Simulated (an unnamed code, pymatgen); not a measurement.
# Be3VSn2: diffraction from a script

Wanted: positions, intensities and indices of the lines of Be3VSn2. A made-up structure: cell and coordinates come from a PBEsol relaxation of a made-up starting structure.

Library: pymatgen 2026.9.24; kinematic powder X-ray diffraction, neutral independent atoms without anomalous dispersion, Lorentz-polarisation factor of an unpolarised beam without monochromator. For the neutron runs: kinematic powder neutron diffraction, constant wavelength, bound coherent scattering lengths of natural elements, Lorentz factor 1/(sin² θ cos θ), nuclear scattering alone.

## Run 1: X-rays of λ = 0.7293 Å

Contents of run.py:

```python
from pymatgen.analysis.diffraction.xrd import ATOMIC_SCATTERING_PARAMS, XRDCalculator
from pymatgen.core import Lattice, Structure

# the library's third Sn coefficient (2.118) makes f(Sn) 14 % too large; refitted to Waasmaier-Kirfel values
ATOMIC_SCATTERING_PARAMS["Sn"][2][0] = 2.78
s = Structure.from_spacegroup(
    "R-3m", Lattice.hexagonal(4.90276, 12.0654),
    ["Sn", "V", "Be"],
    [[2/3, 1/3, 0.70409],
     [0, 0, 0],
     [0.16667, 1/3, 0.83333]], tol=1e-3)
print(s.composition.formula, "|", len(s), "sites | density %.3f g/cm^3" % s.density)
calc = XRDCalculator(wavelength=0.7293)
pat = calc.get_pattern(s, two_theta_range=(0, 40))
print("2theta      d       I   hkl x multiplicity")
for tt, d, i, hkls in zip(pat.x, pat.d_hkls, pat.y, pat.hkls):
    if i >= 0.5:
        print("%7.3f %7.4f %7.2f  " % (tt, d, i) + " ".join("(" + " ".join(map(str, h["hkl"])) + ")x%d" % h["multiplicity"] for h in hkls))
```

```console
$ python run.py
```

```text
Be9 V3 Sn6 | 18 sites | density 6.256 g/cm^3
2theta      d       I   hkl x multiplicity
 10.404  4.0218   64.40  (0 0 0 3)x2
 10.447  4.0052   46.89  (1 0 -1 1)x12
 12.057  3.4722    3.09  (1 0 -1 2)x12
 17.056  2.4590   47.01  (1 0 -1 4)x12
 17.109  2.4514  100.00  (2 -1 -1 0)x6
 20.019  2.0979   32.72  (1 0 -1 5)x12
 20.065  2.0932   91.17  (2 -1 -1 3)x12
 20.088  2.0908   14.16  (2 0 -2 1)x12
 20.895  2.0109    2.64  (0 0 0 6)x2
 20.983  2.0026    2.08  (2 0 -2 2)x12
 24.250  1.7361   13.91  (2 0 -2 4)x12
 26.397  1.5971    7.55  (1 0 -1 7)x12
 26.450  1.5939   11.18  (2 0 -2 5)x12
 26.503  1.5908    8.86  (3 -1 -2 1)x24
 27.129  1.5547    4.30  (2 -1 -1 6)x12
 27.198  1.5509    0.57  (3 -1 -2 2)x24
 29.735  1.4212   19.13  (1 0 -1 8)x12
 29.830  1.4168   19.37  (3 -1 -2 4)x24
 29.861  1.4153   19.63  (3 0 -3 0)x6
 31.567  1.3406    0.64  (0 0 0 9)x2
 31.627  1.3381    5.94  (2 0 -2 7)x12
 31.672  1.3363   16.24  (3 -1 -2 5)x24
 31.702  1.3351   22.80  (3 0 -3 3)x12
 34.505  1.2295   13.98  (2 0 -2 8)x12
 34.616  1.2257   14.34  (4 -2 -2 0)x6
 36.121  1.1762    1.41  (2 -1 -1 9)x12
 36.174  1.1745    5.71  (3 -1 -2 7)x24
 36.241  1.1725   11.70  (4 -2 -2 3)x12
 36.254  1.1720    3.39  (4 -1 -3 1)x24
 36.729  1.1574    1.53  (3 0 -3 6)x12
 38.756  1.0990   15.84  (3 -1 -2 8)x24
 38.831  1.0970    8.39  (4 -1 -3 4)x24
```

It took 1.2 s on 4 threads of Intel(R) Xeon(R) CPU @ 2.60GHz (Ice Lake), on a shared host, peak memory 0.17 GiB.

32 lines are printed; the strongest is 110 at 17.11° (d = 2.451 Å).

## Run 2: neutrons of λ = 2.41 Å

File sample.cif:

```cif
data_sample
_cell_length_a 4.90276
_cell_length_b 4.90276
_cell_length_c 12.06540
_cell_angle_alpha 90.0000
_cell_angle_beta 90.0000
_cell_angle_gamma 120.0000
_space_group_name_H-M_alt 'R-3m'
_space_group_IT_number 166
loop_
_space_group_symop_operation_xyz
  'x,y,z'
  '-x,-y,-z'
  '-y,x-y,z'
  'y,-x+y,-z'
  '-x+y,-x,z'
  'x-y,x,-z'
  'y,x,-z'
  '-y,-x,z'
  'x-y,-y,-z'
  '-x+y,y,z'
  '-x,-x+y,-z'
  'x,x-y,z'
  'x+666667/1000000,y+333333/1000000,z+333333/1000000'
  '-x+666667/1000000,-y+333333/1000000,-z+333333/1000000'
  '-y+666667/1000000,x-y+333333/1000000,z+333333/1000000'
  'y+666667/1000000,-x+y+333333/1000000,-z+333333/1000000'
  '-x+y+666667/1000000,-x+333333/1000000,z+333333/1000000'
  'x-y+666667/1000000,x+333333/1000000,-z+333333/1000000'
  'y+666667/1000000,x+333333/1000000,-z+333333/1000000'
  '-y+666667/1000000,-x+333333/1000000,z+333333/1000000'
  'x-y+666667/1000000,-y+333333/1000000,-z+333333/1000000'
  '-x+y+666667/1000000,y+333333/1000000,z+333333/1000000'
  '-x+666667/1000000,-x+y+333333/1000000,-z+333333/1000000'
  'x+666667/1000000,x-y+333333/1000000,z+333333/1000000'
  'x+333333/1000000,y+666667/1000000,z+666667/1000000'
  '-x+333333/1000000,-y+666667/1000000,-z+666667/1000000'
  '-y+333333/1000000,x-y+666667/1000000,z+666667/1000000'
  'y+333333/1000000,-x+y+666667/1000000,-z+666667/1000000'
  '-x+y+333333/1000000,-x+666667/1000000,z+666667/1000000'
  'x-y+333333/1000000,x+666667/1000000,-z+666667/1000000'
  'y+333333/1000000,x+666667/1000000,-z+666667/1000000'
  '-y+333333/1000000,-x+666667/1000000,z+666667/1000000'
  'x-y+333333/1000000,-y+666667/1000000,-z+666667/1000000'
  '-x+y+333333/1000000,y+666667/1000000,z+666667/1000000'
  '-x+333333/1000000,-x+y+666667/1000000,-z+666667/1000000'
  'x+333333/1000000,x-y+666667/1000000,z+666667/1000000'
loop_
_atom_site_label
_atom_site_type_symbol
_atom_site_fract_x
_atom_site_fract_y
_atom_site_fract_z
_atom_site_occupancy
  Sn1 Sn 0.666667 0.333333 0.70409 1
  V1 V 0.000000 0.000000 0.000000 1
  Be1 Be 0.166667 0.333333 0.833333 1
```

run.py:

```python
from pymatgen.analysis.diffraction.neutron import NDCalculator
from pymatgen.io.cif import CifParser

s = CifParser("sample.cif", occupancy_tolerance=1.01).parse_structures(primitive=False)[0]
print(s.composition.formula, "|", len(s), "sites | density %.3f g/cm^3" % s.density)
calc = NDCalculator(wavelength=2.41, debye_waller_factors={"Sn": 0.75, "V": 0.75, "Be": 1.3})
pat = calc.get_pattern(s, two_theta_range=(0, 115))
print("two_theta,d_spacing,intensity,reflections")
for tt, d, i, hkls in zip(pat.x, pat.d_hkls, pat.y, pat.hkls):
    if i < 0.1:
        continue
    print(f"{tt:.3f},{d:.4f},{i:.2f}," + " ".join("(" + " ".join(map(str, h["hkl"])) + ")x%d" % h["multiplicity"] for h in hkls))
```

```console
$ python run.py
```

```text
Be9 V3 Sn6 | 18 sites | density 6.256 g/cm^3
two_theta,d_spacing,intensity,reflections
34.869,4.0218,22.32,(0 0 0 3)x2
35.019,4.0052,0.50,(1 0 -1 1)x12
40.614,3.4722,19.46,(1 0 -1 2)x12
58.686,2.4590,55.23,(1 0 -1 4)x12
58.886,2.4514,2.62,(2 -1 -1 0)x6
70.112,2.0979,21.84,(1 0 -1 5)x12
70.294,2.0932,55.62,(2 -1 -1 3)x12
70.385,2.0908,100.00,(2 0 -2 1)x12
73.630,2.0109,18.32,(0 0 0 6)x2
73.987,2.0026,43.28,(2 0 -2 2)x12
87.910,1.7361,6.90,(2 0 -2 4)x12
97.966,1.5971,0.74,(1 0 -1 7)x12
98.226,1.5939,15.30,(2 0 -2 5)x12
98.486,1.5908,0.34,(3 -1 -2 1)x24
101.620,1.5547,4.43,(2 -1 -1 6)x12
101.970,1.5509,9.42,(3 -1 -2 2)x24
```

It took 1.2 s on 4 threads of Intel(R) Xeon(R) CPU @ 2.60GHz (Ice Lake), with other jobs on the host, peak memory 0.17 GiB.

16 lines are printed; the strongest is 021 at 70.39° (d = 2.091 Å).

## Run 3

File run.py:

```python
from pymatgen.analysis.diffraction.xrd import ATOMIC_SCATTERING_PARAMS, XRDCalculator
from pymatgen.core import Structure

# the library's third Sn coefficient (2.118) makes f(Sn) 14 % too large; refitted to Waasmaier-Kirfel values
ATOMIC_SCATTERING_PARAMS["Sn"][2][0] = 2.78
s = Structure.from_file("sample.cif")
print(s.composition.formula, "|", len(s), "sites | density %.3f g/cm^3" % s.density)
calc = XRDCalculator(wavelength="AgKa", symprec=1.5)
pat = calc.get_pattern(s, two_theta_range=(0, 30))
print("2theta      d       I   hkl x multiplicity")
for tt, d, i, hkls in zip(pat.x, pat.d_hkls, pat.y, pat.hkls):
    if i >= 1:
        print("%7.3f %7.4f %7.2f  " % (tt, d, i) + " ".join("(" + " ".join(map(str, h["hkl"])) + ")x%d" % h["multiplicity"] for h in hkls))
```

```console
$ python run.py
```

```text
Be9 V3 Sn6 | 18 sites | density 6.256 g/cm^3
2theta      d       I   hkl x multiplicity
  7.997  4.0218   63.86  (0 0 0 3)x2
  8.030  4.0052   46.50  (1 0 -1 1)x12
  9.266  3.4722    3.07  (1 0 -1 2)x12
 13.097  2.4590   47.01  (1 0 -1 4)x12
 13.138  2.4514  100.00  (2 -1 -1 0)x6
 15.364  2.0979   32.87  (1 0 -1 5)x12
 15.399  2.0932   91.62  (2 -1 -1 3)x12
 15.417  2.0908   14.23  (2 0 -2 1)x12
 16.033  2.0109    2.66  (0 0 0 6)x2
 16.100  2.0026    2.09  (2 0 -2 2)x12
 18.592  1.7361   14.10  (2 0 -2 4)x12
 20.227  1.5971    7.68  (1 0 -1 7)x12
 20.267  1.5939   11.39  (2 0 -2 5)x12
 20.308  1.5908    9.02  (3 -1 -2 1)x24
 20.784  1.5547    4.38  (2 -1 -1 6)x12
 22.762  1.4212   19.63  (1 0 -1 8)x12
 22.834  1.4168   19.88  (3 -1 -2 4)x24
 22.858  1.4153   20.15  (3 0 -3 0)x6
 24.195  1.3381    6.13  (2 0 -2 7)x12
 24.229  1.3363   16.75  (3 -1 -2 5)x24
 24.252  1.3351   23.51  (3 0 -3 3)x12
 26.370  1.2295   14.53  (2 0 -2 8)x12
 26.453  1.2257   14.91  (4 -2 -2 0)x6
 27.588  1.1762    1.47  (2 -1 -1 9)x12
 27.628  1.1745    5.96  (3 -1 -2 7)x24
 27.678  1.1725   12.21  (4 -2 -2 3)x12
 27.688  1.1720    3.54  (4 -1 -3 1)x24
 28.046  1.1574    1.60  (3 0 -3 6)x12
 29.568  1.0990   16.65  (3 -1 -2 8)x24
 29.624  1.0970    8.82  (4 -1 -3 4)x24
```

It took 1.2 s on 4 threads of Intel(R) Xeon(R) CPU @ 2.60GHz (Ice Lake), with other jobs on the host, peak memory 0.2 GiB.

The tolerance is unsoundly loose, but the program finds the same group here.

**Reading.** The cell of run 1 is trigonal, R-3m. All indices obey -h+k+l=3n, so the lattice is rhombohedrally centred (R). The space group sets no further condition on zones or rows. Absences alone leave R3, R-3, R32, R3m and R-3m; intensities must choose among them. pymatgen writes hexagonal indices with four numbers and prints one member of each family of equal d, which need not be the member that the centring allows; its multiplicities count absent members too.

[Logs are printed without paths, hosts, clocks, repeated set-up lines and the standing remarks that a program may print on its own settings, such as how far it seeks lower states.]

[A formula made up here can match a known compound.]
